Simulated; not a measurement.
# Ca on Os(0001): change of the work function, part 3 of 6

Aim: the work function of Os(0001) at several coverages of Ca (fcc site), and the dipole that each adsorbate carries.

Plane-wave DFT, PBE, built-in PAW.

So far, work function, upper face (eV): step 2 (the clean slab) 5.36; step 3 (37 atoms, coverage 0.111 ML, cell 3x3) 2.41.

### 4. Adsorbate added, k-mesh 7×7×1, coverage 0.25 ML

System of this step: Ca/Os(0001). The cell holds 17 atoms: 16 Os and 1 Ca. Its edges and angles: a = 5.480 Å, b = 5.480 Å, c = 27.416 Å, α = 90.0°, β = 90.0°, γ = 60.0°. Vacuum lies along c.

Another coverage, to see how the dipoles act on each other as their distance changes.

The input, input.yaml:

```yaml
crystal:
  lattice:
    - [5.48, 0.0, 0.0]
    - [2.74, 4.7458192128, 0.0]
    - [0.0, 0.0, 27.4162575357]
  atoms:
    - { symbol: Os, position: [0.3333333333, 0.3333333333, 0.3282723759] }
    - { symbol: Os, position: [0.0, 0.0, 0.4071755594] }
    - { symbol: Os, position: [0.3333333333, 0.3333333333, 0.4866575711] }
    - { symbol: Os, position: [0.0, 0.0, 0.563605694] }
    - { symbol: Os, position: [0.3333333333, 0.8333333333, 0.3282723759] }
    - { symbol: Os, position: [0.0, 0.5, 0.4071755594] }
    - { symbol: Os, position: [0.3333333333, 0.8333333333, 0.4866575711] }
    - { symbol: Os, position: [0.0, 0.5, 0.563605694] }
    - { symbol: Os, position: [0.8333333333, 0.3333333333, 0.3282723759] }
    - { symbol: Os, position: [0.5, 0.0, 0.4071755594] }
    - { symbol: Os, position: [0.8333333333, 0.3333333333, 0.4866575711] }
    - { symbol: Os, position: [0.5, 0.0, 0.563605694] }
    - { symbol: Os, position: [0.8333333333, 0.8333333333, 0.3282723759] }
    - { symbol: Os, position: [0.5, 0.5, 0.4071755594] }
    - { symbol: Os, position: [0.8333333333, 0.8333333333, 0.4866575711] }
    - { symbol: Os, position: [0.5, 0.5, 0.563605694] }
    - { symbol: Ca, position: [0.1666666667, 0.1666666667, 0.6717276241] }
kpoints:
  mp_grid: { grid: [7, 7, 1] }
hamiltonian:
  xc: pbe
scf:
  occupations: { method: fermi_dirac, width: 0.1 }
  convergence: { dr2_threshold: 1.0e-08 }
efield:
  axis: 3
  dipole_correction: true
  ramp_position: 0.97
  ramp_width: 0.06
relax:
  f_tol: 0.02
  max_steps: 60
  constraints: [{ sites: [0, 1, 4, 5, 8, 9, 12, 13] }]
output:
  bader: true
  dos: { projected: true, e_range: [-8, 4] }
  write_potential: true
  write_density: true
  volumetric_format: npy
  elf: true
```

Started as:

```console
dft run input.yaml --threads 4 --pin off --max-ram 12288MiB --backend cpu --events-out ev --progress --plain --runs-dir out
```

Numbers of over 12 decimals in the logs are rounded to 6 here.

The log of the run:

```text
[...]
Crystal: 17 atoms, lattice volume = 713.017 Å³
Basis set: ecut = 420 eV, 13873 PW (Γ), exchange–correlation on 80×80×384 points (8 copies of the dense FFT grid, shifted against one another)
Bands: 160, of which v1, the nominal top of the filled ones, is band 133 counted from 1 (132 counted from 0)
Symmetry: 6 space group operations
[...]
k-points: 8 of 49 (time reversal used)
[...]
SCF iter   1: F=—  HF=-183961.004318 eV  |F-HF|=—  |Δ(HF+E_count)|=         —  Δρ=8.01e-3  dr2=1.04e1  ethr=1.77e-3  p=0.470 e·Å  D=1.19e-1 V/Å  ΔV_dip=-3.27 eV  dr2_dipole=7.51e0  V_vac-E_F(+/−)=2.18/5.45 eV  ⟨swp⟩=10.0  Hψ=6508  notcnv=0
[...]
SCF iter  12: F=-183960.884343 eV  HF=-183960.884343 eV  |F-HF|=4.37e-10  |Δ(HF+E_count)|=   2.21e-8  Δρ=6.41e-7  dr2=7.53e-9  ethr=3.76e-12  p=0.353 e·Å  D=8.96e-2 V/Å  ΔV_dip=-2.46 eV  dr2_dipole=6.41e-11  V_vac-E_F(+/−)=2.90/5.36 eV  ⟨swp⟩=11.8  Hψ=9093  notcnv=0
SCF 1 converged in 12 iterations: F = -183960.884343 eV  dr2 = 7.53e-9
[...]
relax step   1: F+E_penalty+E_count = -183960.88434271 eV  Δ(F+E_penalty+E_count) = +0.000e0 eV  max|allowed force component| = 1.407e0 eV/Å  Δτ_max = 0.0000 Å  (12 SCF iters, accepted)
[...]
SCF iter  12: F=-183961.160039 eV  HF=-183961.160039 eV  |F-HF|=3.78e-10  |Δ(HF+E_count)|=   4.22e-9  Δρ=4.12e-7  dr2=5.78e-9  ethr=3.76e-12  p=0.388 e·Å  D=9.85e-2 V/Å  ΔV_dip=-2.70 eV  dr2_dipole=9.90e-12  V_vac-E_F(+/−)=2.66/5.36 eV  ⟨swp⟩=10.5  Hψ=8253  notcnv=0
SCF 2 converged in 12 iterations: F = -183961.160039 eV  dr2 = 5.78e-9
[...]
relax step   2: F+E_penalty+E_count = -183961.16003901 eV  Δ(F+E_penalty+E_count) = -2.757e-1 eV  max|allowed force component| = 1.144e0 eV/Å  Δτ_max = 0.1971 Å  (12 SCF iters, accepted)
SCF iter   1: F=—  HF=-183961.381016 eV  |F-HF|=—  |Δ(HF+E_count)|=         —  Δρ=4.20e-3  dr2=8.42e-1  ethr=1.84e-3  p=0.388 e·Å  D=9.85e-2 V/Å  ΔV_dip=-2.70 eV  dr2_dipole=5.02e-2  V_vac-E_F(+/−)=2.68/5.38 eV  ⟨swp⟩=7.8  Hψ=3715  notcnv=0
[...]
SCF iter  12: F=-183961.328666 eV  HF=-183961.328666 eV  |F-HF|=3.41e-9  |Δ(HF+E_count)|=   1.29e-8  Δρ=5.59e-7  dr2=9.73e-9  ethr=3.76e-12  p=0.435 e·Å  D=1.10e-1 V/Å  ΔV_dip=-3.02 eV  dr2_dipole=1.80e-10  V_vac-E_F(+/−)=2.34/5.36 eV  ⟨swp⟩=9.8  Hψ=9849  notcnv=0
SCF 3 converged in 12 iterations: F = -183961.328666 eV  dr2 = 9.73e-9
relax step   3: F+E_penalty+E_count = -183961.32866619 eV  Δ(F+E_penalty+E_count) = -1.686e-1 eV  max|allowed force component| = 4.704e-1 eV/Å  Δτ_max = 0.1949 Å  (12 SCF iters, accepted)
[...]
relax step   4: F+E_penalty+E_count = -183961.35622843 eV  Δ(F+E_penalty+E_count) = -2.756e-2 eV  max|allowed force component| = 2.839e-1 eV/Å  Δτ_max = 0.1926 Å  (11 SCF iters, accepted)
[...]
relax step   5: F+E_penalty+E_count = -183961.36823649 eV  Δ(F+E_penalty+E_count) = -1.201e-2 eV  max|allowed force component| = 2.323e-2 eV/Å  Δτ_max = 0.0562 Å  (11 SCF iters, accepted)
SCF iter   1: F=—  HF=-183961.367076 eV  |F-HF|=—  |Δ(HF+E_count)|=         —  Δρ=1.40e-4  dr2=8.73e-4  ethr=1.14e-6  p=0.468 e·Å  D=1.19e-1 V/Å  ΔV_dip=-3.26 eV  dr2_dipole=5.97e-5  V_vac-E_F(+/−)=2.11/5.36 eV  ⟨swp⟩=3.0  Hψ=2349  notcnv=0
[...]
SCF iter   8: F=-183961.368330 eV  HF=-183961.368330 eV  |F-HF|=4.42e-9  |Δ(HF+E_count)|=   6.37e-9  Δρ=3.95e-7  dr2=2.66e-9  ethr=3.76e-12  p=0.467 e·Å  D=1.19e-1 V/Å  ΔV_dip=-3.25 eV  dr2_dipole=8.30e-10  V_vac-E_F(+/−)=2.12/5.37 eV  ⟨swp⟩=11.9  Hψ=8715  notcnv=0
SCF 6 converged in 8 iterations: F = -183961.368330 eV  dr2 = 2.66e-9
relax step   6: F+E_penalty+E_count = -183961.36833003 eV  Δ(F+E_penalty+E_count) = -9.355e-5 eV  max|allowed force component| = 4.962e-3 eV/Å  Δτ_max = 0.0049 Å  (8 SCF iters, accepted)
[...]
SCF converged after 8 iterations
Free energy (F): -183961.368330 eV
[...]
Internal energy: -183960.895162 eV  (E = F + TS)
E sigma→0 (E₀):  -183961.131746 eV
Entropy (-TS):   -0.473168 eV (-27.833 meV/atom)
Fermi energy:    6.177211 eV
Dipole field:    D = 0.118490 V/Å  (p = 0.466897 e·Å, saw-weighted, corrected)
Work function:   Φ+ = 2.1167 eV   Φ− = 5.3653 eV
[...]
--- Forces (eV/Å), atoms counted from 1 ---
  atom   1  Os     0.02908592     0.01679276     0.55481718
  atom   2  Os     0.09577904     0.05529806    -0.52524127
  atom   3  Os    -0.00429761    -0.00248122     0.00189564
  atom   4  Os    -0.00154566    -0.00089239    -0.00085742
  atom   5  Os    -0.00000000    -0.03358552     0.55481718
  atom   6  Os     0.00000000    -0.11059611    -0.52524127
  atom   7  Os    -0.00000000     0.00496245     0.00189564
  atom   8  Os     0.00000000     0.00178478    -0.00085742
  atom   9  Os    -0.02908592     0.01679276     0.55481718
  atom  10  Os    -0.09577904     0.05529806    -0.52524127
  atom  11  Os     0.00429761    -0.00248122     0.00189564
  atom  12  Os     0.00154566    -0.00089239    -0.00085742
  atom  13  Os    -0.00000000     0.00000000     0.46982103
  atom  14  Os     0.00000000    -0.00000000    -0.56348818
  atom  15  Os    -0.00000000     0.00000000     0.00485518
  atom  16  Os     0.00000000    -0.00000000    -0.00158970
  atom  17  Ca    -0.00000000     0.00000000    -0.00144270
  max |Σ_I F_I| component: 2.00e-6 eV/Å
--- Band table (eV; the first three rows and the last of 8) ---
  k-point 0: bands = [... 129 lower, 6.5708, 6.5708, 6.5743, 7.0639, 7.0639, 7.2275, 7.3332, 7.3332, ... 23 higher]
  k-point 1: bands = [... 129 lower, 6.4078, 6.4343, 6.4693, 6.5555, 6.5875, 6.6950, 6.9499, 7.0101, ... 23 higher]
  k-point 2: bands = [... 129 lower, 5.9199, 5.9375, 6.1240, 6.3191, 6.3686, 6.4433, 6.5996, 6.7181, ... 23 higher]
  k-point 7: bands = [... 129 lower, 5.5194, 5.5643, 5.6715, 5.8297, 5.8565, 5.8684, 6.4748, 6.6295, ... 23 higher]
--- Relaxed structure (6 steps of the walk, 6 accepted, 0 SCFs on fresh bases) ---
  F+E_penalty+E_count = -183961.36833003 eV   max|allowed force component| = 4.962e-3 eV/Å
  atoms:
    - { symbol: Os, position: [0.333333, 0.333333, 0.328272] }
    - { symbol: Os, position: [2.66671216701714e-17, 2.6667121670171404e-17, 0.407176] }
    - { symbol: Os, position: [0.333627, 0.333627, 0.486513] }
    - { symbol: Os, position: [-0.00388939, -0.00388939, 0.563714] }
    - { symbol: Os, position: [0.333333, 0.833333, 0.328272] }
    - { symbol: Os, position: [0.0, 0.500000, 0.407176] }
    - { symbol: Os, position: [0.333627, 0.832747, 0.486513] }
    - { symbol: Os, position: [-0.00388939, 0.507779, 0.563714] }
    - { symbol: Os, position: [0.833333, 0.333333, 0.328272] }
    - { symbol: Os, position: [0.5, 2.6667121670171404e-17, 0.407176] }
    - { symbol: Os, position: [0.832747, 0.333627, 0.486513] }
    - { symbol: Os, position: [0.507779, -0.00388939, 0.563714] }
    - { symbol: Os, position: [0.833333, 0.833333, 0.328272] }
    - { symbol: Os, position: [0.500000, 0.500000, 0.407176] }
    - { symbol: Os, position: [0.833333, 0.833333, 0.485234] }
    - { symbol: Os, position: [0.500000, 0.500000, 0.564606] }
    - { symbol: Ca, position: [0.166667, 0.166667, 0.652635] }
--- Bader charges: 17 sites ---
  site symbol  charge [e]  shift [e]
     0     Os     -0.0708     0.0001
     1     Os      0.0681     0.0001
     2     Os      0.0539     0.0001
     3     Os     -0.3612     0.0002
     4     Os     -0.0708     0.0001
     5     Os      0.0681     0.0001
     6     Os      0.0539     0.0001
     7     Os     -0.3611     0.0002
     8     Os     -0.0709     0.0001
     9     Os      0.0681     0.0001
    10     Os      0.0539     0.0001
    11     Os     -0.3611     0.0002
    12     Os     -0.0706     0.0001
    13     Os      0.0680     0.0001
    14     Os      0.0691     0.0001
    15     Os     -0.2097     0.0001
    16     Ca      1.0732     0.0004
  estimated error of the sums over rays = 7.9e-4 e
```

Elapsed: 3.5 min, on 4 threads of Arm Neoverse V2, shared host; peak memory 2.8 GiB.

The steps of the relaxation:

| step | energy less that of the first step (eV) | largest force component (eV/Å) |
| --- | --- | --- |
| 1 | 0.0000 | 1.4069 |
| 2 | -0.2757 | 1.1439 |
| 3 | -0.4443 | 0.4704 |
| 4 | -0.4719 | 0.2839 |
| 5 | -0.4839 | 0.0232 |
| 6 | -0.4840 | 0.0050 |

The run keeps the 6 symmetry operations that it works with, so distortions that break them were not tested.

The atoms that moved most (Å):

| atom | dx | dy | dz | length |
| --- | --- | --- | --- | --- |
| Ca17 | 0.000 | 0.000 | -0.523 | 0.523 |
| Os15 | 0.000 | 0.000 | -0.039 | 0.039 |
| Os8 | 0.000 | 0.037 | 0.003 | 0.037 |
| Os4 | -0.032 | -0.018 | 0.003 | 0.037 |
| Os12 | 0.032 | -0.018 | 0.003 | 0.037 |
| Os16 | 0.000 | 0.000 | 0.027 | 0.027 |

This step gave:

- energy at zero smearing: -183961.1317 eV
- work function, upper face: 2.117 eV
- work function, lower face: 5.365 eV
- dipole along the normal: 0.4669 e·Å
- step between the vacuum levels: -3.249 eV

Running mean over 2.16323 Å of the planar mean; the ramp of the sawtooth is left out. Electron's electrostatic potential energy less the Fermi level against z:

z (Å), electron's electrostatic potential energy less the Fermi level (eV) and a bar from the least value:
```
      3.5        5.4 ##############################
      4.0        5.4 ##############################
      4.5        5.4 ##############################
      5.0        5.4 ##############################
      5.5        5.3 ##############################
      6.0        5.3 ##############################
      6.5        5.0 #############################
      7.0        4.0 ############################
      7.5        0.7 ######################
      8.0       -5.1 #############
      8.5      -10.2 #####
      9.0      -12.3 ##
      9.5      -12.7 #
     10.0      -12.8 #
     10.5      -12.9 
     11.0      -13.0 
     11.5      -13.1 
     12.0      -13.0 
     12.5      -13.0 
     13.0      -13.1 
     13.5      -13.1 
     14.0      -13.2 
     14.5      -13.2 
     15.0      -12.9 #
     15.5      -12.4 #
     16.0      -10.4 #####
     16.5       -6.2 ###########
     17.0       -2.3 ##################
     17.5       -0.9 ####################
     18.0       -1.1 ####################
     18.5       -1.0 ####################
     19.0       -0.1 #####################
     19.5        0.9 #######################
     20.0        1.5 ########################
     20.5        1.8 ########################
     21.0        2.0 ########################
     21.5        2.0 #########################
     22.0        2.1 #########################
     22.5        2.1 #########################
     23.0        2.1 #########################
     23.5        2.1 #########################
     24.0        2.1 #########################
```

The density of states has structure finer than the step of the table below, so its rows give means over 0.25 eV, whole bins alone (the curve runs from -8 to 1.98 eV). Peaks (eV: height): -7.010: 42.8, -4.930: 61.6, -4.540: 35.9, -2.410: 46.1, -1.950: 34.0, -1.680: 38.7, 1.230: 36.9.

The density of states by energy, zero at the Fermi level; means over each step:

| energy (eV) | density of states (states/eV a cell) |
| --- | --- |
| -7.75 | 2.06 |
| -7.50 | 7.12 |
| -7.25 | 9.17 |
| -7.00 | 15.1 |
| -6.75 | 12.0 |
| -6.50 | 14.0 |
| -6.25 | 15.1 |
| -6.00 | 15.9 |
| -5.75 | 16.4 |
| -5.50 | 10.5 |
| -5.25 | 13.0 |
| -5.00 | 24.0 |
| -4.75 | 13.5 |
| -4.50 | 18.2 |
| -4.25 | 17.1 |
| -4.00 | 5.89 |
| -3.75 | 16.2 |
| -3.50 | 21.1 |
| -3.25 | 23.9 |
| -3.00 | 17.7 |
| -2.75 | 21.4 |
| -2.50 | 33.3 |
| -2.25 | 26.1 |
| -2.00 | 24.3 |
| -1.75 | 22.9 |
| -1.50 | 15.7 |
| -1.25 | 11.3 |
| -1.00 | 11.6 |
| -0.75 | 13.8 |
| -0.50 | 21.4 |
| -0.25 | 15.3 |
| 0.00 | 12.4 |
| 0.25 | 19.0 |
| 0.50 | 16.8 |
| 0.75 | 16.2 |
| 1.00 | 11.7 |
| 1.25 | 21.2 |
| 1.50 | 23.9 |
| 1.75 | 24.7 |

Projected DOS per atom over height of the atomic layer and energy from the Fermi level. Layers: Os4 Os4 Os4 Os4 Ca from below.

Ten even steps from '_' (0.01 states/eV) to '@' (2.45 states/eV), each cell a mean:
```
==****--__
++======__
----::::::
==::--++::
==::::--..
++----++..
--::::--__
==------..
##====++..
@@++++%%__
++====##__
++++++**__
--======__
::----::__
========__
========__
::----::__
--====--__
..==++::__
..====::__
..----..__
__________
```
Columns: height of the atomic layer (Å) from 9 to 17.9 (not evenly spaced); rows upwards: energy from the Fermi level (eV) from -7.96 to 1.95.

ELF in the ca plane at fractional y = 0.000, with atoms of Os within 0.2 Å of it. It is the smooth field of the valence electrons, not physical close to the nuclei.

Ten even steps from '0' (0.00) to '9' (0.74), each cell a mean:
```
54444687863443444887853442111122211000000000
43344478644433344578633343211111110000000000
45434444444345434445433333211111100000000000
56534444444356434445544432211111000000000000
45434444444345434445433333211111100000000000
43344478744433344588633343211111110000000000
54443687863443444887853442111122211000000000
55443785863444444875964420000123322100000000
44344588854443444688754311100013443210000000
44344356544434344455444126631013543210000000
56434444444356434444453159972013554211000000
56434444444356434444453159962013554211000000
44344356544434344455444126631013543210000000
44444588854443444688854311100013433210000000
55443785863444444875964420000123322100000000
```
Columns run along c (16.0 Å, from fractional 0.32 to 0.90 of the cell), rows up along a (5.5 Å). Atoms in or near the plane, at fractional coordinates: Os at (0.41, 0.00), Os at (0.56, 0.00), Os at (0.41, 0.50), Os at (0.56, 0.51).

Valence density in the ca plane at fractional y = 0.000, with atoms of Os within 0.2 Å of it. It is the smooth field of the valence electrons, not physical close to the nuclei.

Ten steps, logarithmic in the rise over the least value, from '0' (0.0 e/Å³) to '9' (7.9 e/Å³), each cell a mean:
```
33334799974333335899863110000000000000000000
44444578754444444688742110000000000000000000
56543445443456543455432100000000000000000000
66643334333466543344322100000000000000000000
56543455443456543455432100000000000000000000
44444578754444444688742110000000000000000000
33334799974333335899963110000000000000000000
33334799974333335899963211000000000000000000
34434689864344444789753212110000000000000000
45544466643455444566532234321000000000000000
56543344433466543344332245531000000000000000
56543344433466543344332245531000000000000000
45444467643455444566542233321000000000000000
34434689864344444799853212110000000000000000
33334799974333335899963211000000000000000000
```
Columns run along c (16.0 Å, from fractional 0.32 to 0.90 of the cell), rows up along a (5.5 Å). Atoms in or near the plane, at fractional coordinates: Os at (0.41, 0.00), Os at (0.56, 0.00), Os at (0.41, 0.50), Os at (0.56, 0.51).

Electrostatic potential energy in the ca plane at fractional y = 0.000, with atoms of Os within 0.2 Å of it. With pseudopotentials it is smooth inside the atoms' cores, unlike the true potential.

Ten even steps from '0' (-50 eV) to '9' (10 eV), each cell a mean:
```
99997300048999997200158999999999999999999999
87888632368887888522479999999999999999999999
65689876788755689866799999999999999999999999
54579988898744589988999999999999999999999999
65689876788755688866799999999999999999999999
87888632368887888521479999999999999999999999
99997300048999996200158999999999999999999999
99997200037999996200058999999999999999999999
88898410158988897410268998889999999999999999
76788754578876788755689987788999999999999999
54579988899754589988999875678999999999999999
54579988899754589988999875678999999999999999
76788754578876788755689987788999999999999999
88898410158988897410268998889999999999999999
99997200037999996200058999999999999999999999
```
Columns run along c (16.0 Å, from fractional 0.32 to 0.90 of the cell; values clipped at the 3rd and 97th percentile), rows up along a (5.5 Å). Atoms in or near the plane, at fractional coordinates: Os at (0.41, 0.00), Os at (0.56, 0.00), Os at (0.41, 0.50), Os at (0.56, 0.51).

The relaxation took 6 steps and lowered the energy by 0.48 eV; the largest force on the free atoms ends at 0.0050 eV/Å.

By hand: a sheet of dipoles makes a step −p/(ε₀A) in the electron's potential. With e/ε₀ = 180.95 V·Å, p = 0.4669 e·Å and A = 26.01 Å², that is −180.95 × (0.4669) / 26.01 = -3.249 eV, and the two vacuum levels of the run differ by -3.249 eV.

The covered face has 2.12 eV, -3.24 eV against the clean one; the bare back face has moved by -0.02 eV, a measure of how thin the slab is.

### 5. Work function against coverage

This step: plane-wave DFT, PBE, built-in PAW; work function against coverage.

The runs are now put side by side.

Numbers from this step:

* work function of the clean face: 5.357 eV
* largest change of the work function: -3.240 eV

Table of work function of the covered face by coverage:

| coverage (adsorbates/nm²) | work function of the covered face (eV) |
| --- | --- |
| 0.00 | 5.36 |
| 1.71 | 2.41 |
| 3.85 | 2.12 |

The dipole per adsorbate comes from the change of the cell's dipole. Coverage, by row:

| coverage (1/nm²) | coverage (ML) | work function (eV) | change (eV) | dipole per adsorbate, positive end outwards (debye) | mean height of the added atoms over the highest substrate atom (Å) |
| --- | --- | --- | --- | --- | --- |
| 1.709 | 0.1111 | 2.405 | -2.952 | 4.583 | 2.424 |
| 3.845 | 0.25 | 2.117 | -3.24 | 2.224 | 2.413 |

[end of part 3 of 6]

[Logs are printed without paths, hosts, clocks, repeated set-up lines and the standing remarks that a program may print on its own settings, such as how far it seeks lower states.]

[Hosts, paths, dates, database ids (printed as entryN), source tags and the programs' standing remarks are cut or masked in the printed files.]

[Maps of the electrostatic potential energy from the program leave out the sawtooth potential of an applied field or a dipole correction, so their vacuum need not be flat; planar profiles and work functions include it.]

[The density of states shown here was stored with 400 of the rows of the run's finer table, so its peaks can read low, often by over a quarter, or be missed, and its means over a window can be off by a tenth or more.]
